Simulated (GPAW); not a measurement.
# free-standing triangular Fe monolayer, spacing 2.822 A: cost and accuracy of all numerical settings together, part 2 of 2

Two starts of free-standing triangular Fe monolayer, spacing 2.822 A are run at each rung of all numerical settings together. Which rung is enough?

GPAW 26.7.0; PBE; plane waves with GPAW's PAW setups, scalar-relativistic.

So far, largest spin moment in the augmentation sphere (μB): step 2 (rung 1 (280 eV, mesh 6×6×1), start ferro +) 2.98; step 3 (rung 1 (280 eV, mesh 6×3×1), start antiferro q=(0,1/2,0) +-) 2.93; step 4 (rung 2 (380 eV, mesh 8×8×1), start ferro +) 3.02; step 5 (rung 2 (380 eV, mesh 8×4×1), start antiferro q=(0,1/2,0) +-) 2.96; step 6 (rung 3 (500 eV, mesh 10×10×1), start ferro +) 3.07.

### Step 7. Rung 3 (500 eV, mesh 10×5×1), start antiferro q=(0,1/2,0) +-

Contents of order2.py:

```python
import json
import numpy as np
from ase import Atoms
from ase.parallel import paropen, parprint
from gpaw import GPAW

atoms = Atoms(['Fe', 'Fe'],
    cell=[[2.822, 0.0, 0.0],
         [-2.822, 4.887848, 0.0],
         [0.0, 0.0, 14.0]],
    scaled_positions=[[0.0, 0.0, 0.5],
         [0.0, 0.5, 0.5]],
    pbc=True,
    magmoms=[2.8, -2.8])
atoms.calc = GPAW(mode={'name': 'pw', 'ecut': 500},
    xc='PBE',
    kpts={'size': (10, 5, 1), 'gamma': True},
    occupations={'name': 'fermi-dirac', 'width': 0.1},
    convergence={'density': 1e-05, 'energy': 1e-05},
    maxiter=200,
    txt='order2.txt')
e = atoms.get_potential_energy(force_consistent=True)
res = {'free_energy': e, 'energy_sigma0': atoms.get_potential_energy(), 'fermi_energy': atoms.calc.get_fermi_level()}
res['moments'] = atoms.get_magnetic_moments().tolist()
res['total'] = atoms.get_magnetic_moment()
parprint('site moments (muB):', np.round(res['moments'], 3))
parprint(f"total moment: {res['total']:.3f} muB")
parprint(f'free energy: {e:.6f} eV')
atoms.calc.write('order2.gpw')
with paropen('results.json', 'w') as f:
    json.dump(res, f)
```

Launch:

```sh
$ OMP_NUM_THREADS=1 python3 order2.py > order2.log
```

Numbers of over 12 decimals in the logs are rounded to 6 here.

What it wrote:

```text
site moments (muB): [ 2.967 -2.967]
total moment: 0.000 muB
free energy: -13.590710 eV

--- order2.txt ---
Input parameters:
  mode=PW(ecut=500),
  convergence={'density': 1e-05, 'energy': 1e-05},
  kpts=MonkhorstPack(size=(10, 5, 1), gamma=True),
  maxiter=200,
  occupations=Occupations(name='fermi-dirac', width=0.1),
  xc=XC(name='PBE')

Diagonalizing LCAO Hamiltonian
Converting LCAO to pw mode

         Fe
[...]
|          3 |        -5.245 |     1.000 |        -5.245 |     1.000 |
|          4 |        -4.365 |     1.000 |        -4.365 |     1.000 |
[...]
|         10 |        -1.644 |     0.003 |        -1.644 |     0.003 |
|         11 |        -1.273 |     0.000 |        -1.273 |     0.000 |
|         12 |        -1.035 |     0.000 |        -1.035 |     0.000 |
|         13 |         1.446 |     0.000 |         1.446 |     0.000 |

No gap
No difference between direct/indirect transitions


[key lines of the parts left out:]
Free energy:     -13.590710
Converged in 18 steps
dipole moment: (-6.844933, -11.855821, -0.000138)  # |e|*Ang
Fermi level: -2.235
```

Elapsed: 76 s, on 1 MPI rank of Arm Neoverse V2, shared host; peak memory 0.29 GiB.

This step gave:

```yaml
magnetization: 0 μB
final_state: antiferromagnetic
largest_moment: 2.967 μB
```

This start lies +161.5 meV a seeded atom from the first, a change of +3.5 meV since rung 2; its largest moment is 2.97 μB.

### Step 8. Rung 4 (700 eV, mesh 14×14×1), start ferro +

Contents of order1.py:

```python
import json
import numpy as np
from ase import Atoms
from ase.parallel import paropen, parprint
from gpaw import GPAW

atoms = Atoms(['Fe'],
    cell=[[2.822, 0.0, 0.0],
         [-1.411, 2.443924, 0.0],
         [0.0, 0.0, 14.0]],
    scaled_positions=[[0.0, 0.0, 0.5]],
    pbc=True,
    magmoms=[2.8])
atoms.calc = GPAW(mode={'name': 'pw', 'ecut': 700},
    xc='PBE',
    kpts={'size': (14, 14, 1), 'gamma': True},
    occupations={'name': 'fermi-dirac', 'width': 0.05},
    convergence={'density': 1e-05, 'energy': 1e-05},
    maxiter=200,
    txt='order1.txt')
e = atoms.get_potential_energy(force_consistent=True)
res = {'free_energy': e, 'energy_sigma0': atoms.get_potential_energy(), 'fermi_energy': atoms.calc.get_fermi_level()}
res['moments'] = atoms.get_magnetic_moments().tolist()
res['total'] = atoms.get_magnetic_moment()
parprint('site moments (muB):', np.round(res['moments'], 3))
parprint(f"total moment: {res['total']:.3f} muB")
parprint(f'free energy: {e:.6f} eV')
atoms.calc.write('order1.gpw')
with paropen('results.json', 'w') as f:
    json.dump(res, f)
```

Launch:

```sh
$ OMP_NUM_THREADS=1 python3 order1.py > order1.log
```

What it wrote:

```text
site moments (muB): [3.076]
total moment: 3.228 muB
free energy: -6.938601 eV

--- order1.txt ---
Input parameters:
  mode=PW(ecut=700),
  convergence={'density': 1e-05, 'energy': 1e-05},
  kpts=MonkhorstPack(size=(14, 14, 1), gamma=True),
  maxiter=200,
  occupations=Occupations(name='fermi-dirac', width=0.05),
  xc=XC(name='PBE')

Diagonalizing LCAO Hamiltonian
Converting LCAO to pw mode

       Fe

[...]
|          3 |        -4.710 |     1.000 |        -1.853 |     0.000 |
|          4 |        -4.229 |     1.000 |        -1.700 |     0.000 |
|          5 |        -4.229 |     1.000 |        -1.210 |     0.000 |
|          6 |        -2.008 |     0.007 |        -1.210 |     0.000 |
|          7 |         1.421 |     0.000 |         1.507 |     0.000 |
|          8 |         2.534 |     0.000 |         2.508 |     0.000 |

No gap
No difference between direct/indirect transitions


[key lines of the parts left out:]
Free energy:      -6.938601
Converged in 13 steps
dipole moment: (-3.417940, -5.920046, -0.000069)  # |e|*Ang
Fermi level: -2.255
```

The job ended after 67 s (1 MPI rank; peak memory 0.3 GiB).

Read from the output:

- magnetization: 3.228 μB
- final state: ferromagnetic
- largest moment: 3.076 μB

The largest moment moves by +0.01 μB from rung 3, at 3.7 times its CPU time.

### Step 9. Rung 4 (700 eV, mesh 14×7×1), start antiferro q=(0,1/2,0) +-

order2.py is the script of step 7 with these lines changed:

```diff
@@ -14,6 +14,6 @@
     magmoms=[2.8, -2.8])
-atoms.calc = GPAW(mode={'name': 'pw', 'ecut': 500},
+atoms.calc = GPAW(mode={'name': 'pw', 'ecut': 700},
     xc='PBE',
-    kpts={'size': (10, 5, 1), 'gamma': True},
-    occupations={'name': 'fermi-dirac', 'width': 0.1},
+    kpts={'size': (14, 7, 1), 'gamma': True},
+    occupations={'name': 'fermi-dirac', 'width': 0.05},
     convergence={'density': 1e-05, 'energy': 1e-05},
```

Launch:

```sh
$ OMP_NUM_THREADS=1 python3 order2.py > order2.log
```

What it wrote:

```text
site moments (muB): [ 2.985 -2.985]
total moment: -0.000 muB
free energy: -13.569278 eV

--- order2.txt ---
Input parameters:
  mode=PW(ecut=700),
  convergence={'density': 1e-05, 'energy': 1e-05},
  kpts=MonkhorstPack(size=(14, 7, 1), gamma=True),
  maxiter=200,
  occupations=Occupations(name='fermi-dirac', width=0.05),
  xc=XC(name='PBE')

Diagonalizing LCAO Hamiltonian
Converting LCAO to pw mode

         Fe
[...]
|          3 |        -5.296 |     1.000 |        -5.296 |     1.000 |
|          4 |        -4.400 |     1.000 |        -4.400 |     1.000 |
[...]
|         10 |        -1.687 |     0.000 |        -1.687 |     0.000 |
|         11 |        -1.314 |     0.000 |        -1.314 |     0.000 |
|         12 |        -1.045 |     0.000 |        -1.045 |     0.000 |
|         13 |         1.455 |     0.000 |         1.455 |     0.000 |

No gap
No difference between direct/indirect transitions


[key lines of the parts left out:]
Free energy:     -13.569278
Converged in 18 steps
dipole moment: (-6.848634, -11.862229, -0.000138)  # |e|*Ang
Fermi level: -2.259
```

Elapsed: 4.2 min, on 1 MPI rank; peak memory 0.53 GiB.

Read from the output:

```
magnetization  : 0 μB
final state    : antiferromagnetic
largest moment : 2.986 μB
```

This start lies +154.0 meV a seeded atom from the first, a change of -7.5 meV since rung 3; its largest moment is 2.99 μB.

### Step 10. The rungs together

Ladder, by row:

```csv
rung,cutoff (eV),mesh,smearing (eV),state from the first start,state from the second start,second less first (meV a seeded atom),"moment, first (μB)","moment, second (μB)",CPU time (s)
1,280,6x6x1,0.2,ferromagnetic,antiferromagnetic,124.5,2.977,2.928,20.77
2,380,8x8x1,0.15,ferromagnetic,antiferromagnetic,158,3.023,2.964,57.68
3,500,10x10x1,0.1,ferromagnetic,antiferromagnetic,161.5,3.068,2.967,94.13
4,700,14x14x1,0.05,ferromagnetic,antiferromagnetic,154,3.076,2.986,319.1
```

### Step 11. Outcome

```
range of the moment in the table, first start             : 2.98 to 3.08 μB
range of CPU time                                         : 21 s to 5.3 min
range of the energy difference                            : 124 to 161 meV a seeded atom
first rung from which all stay within 7.7 meV of the last : 2
```

From rung 2 on the result stays within 7.5 meV of the last rung, inside the margin of 7.7 meV set for it, at 18 % of the last rung's cost. The first start ends lower on every rung of the table; whether functional and cell give the true order is another question.

[Logs and program files are shortened in this print: banners, set-up blocks, solver, clock and traceback lines can be left out without a mark of their own.]

[Logs are printed without paths, hosts, clocks, repeated set-up lines and the standing remarks that a program may print on its own settings, such as how far it seeks lower states.]

[Hosts, paths, dates, database ids (printed as entryN), source tags and the programs' standing remarks are cut or masked in the printed files.]

[Where a cell is said to come from a database of computed structures, the database is the Materials Project.]
